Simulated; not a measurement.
Computed results, one entry a study.

```
! title: 1T-FeBrI monolayer in a perpendicular field
! method: plane-wave DFT, PBE-D3(BJ), built-in PAW (set soft_1); PAW set soft_1 (and 1 further level or step)
! program: unnamed code
! settings of one run: cutoff 420 eV, 18×18×1 k-mesh, smearing width 0.02585 eV, collinear spin, 1 layers, stack 1T-FeBrI monolayer, PAW set soft 1, starting moments 0.18 3.43 0.14 μB
! cost: 4 runs, 6.1 min in all on 2 threads of Arm Neoverse V2, shared host (the runs of this entry)
! notes: The run is spin-polarised, with a total moment of 4.00 μB a cell (absolute 4.02). The program’s warnings: dispersion switch in reach and xc potential rough in thin density. There is no gap over 0.03 eV, with or without the field. For an open d or f shell that can be the fault of a semilocal functional without a Hubbard term. Spin-orbit coupling is left out, which matters for the bands of elements this heavy.
! gap without field: none
! work function, upper face: 5.18 eV
! step between the vacuum levels: 0.399 eV
! equivalent conductor thickness, atoms held: 5.07 Å
CELL_PARAMETERS angstrom
3.82633 0.00000 0.00000
-1.91317 3.31370 0.00000
0.00000 0.00000 21.12553
ATOMIC_POSITIONS crystal
I 0.66667 0.33333 0.42602
Fe 0.00000 0.00000 0.50595
Br 0.33333 0.66667 0.57398
```

[Logs are printed without paths, hosts, clocks, repeated set-up lines and the standing remarks that a program may print on its own settings, such as how far it seeks lower states.]

[Hosts, paths, dates, database ids (printed as entryN), source tags and the programs' standing remarks are cut or masked in the printed files.]

[Maps of the electrostatic potential energy from the program leave out the sawtooth potential of an applied field or a dipole correction, so their vacuum need not be flat; planar profiles and work functions include it.]
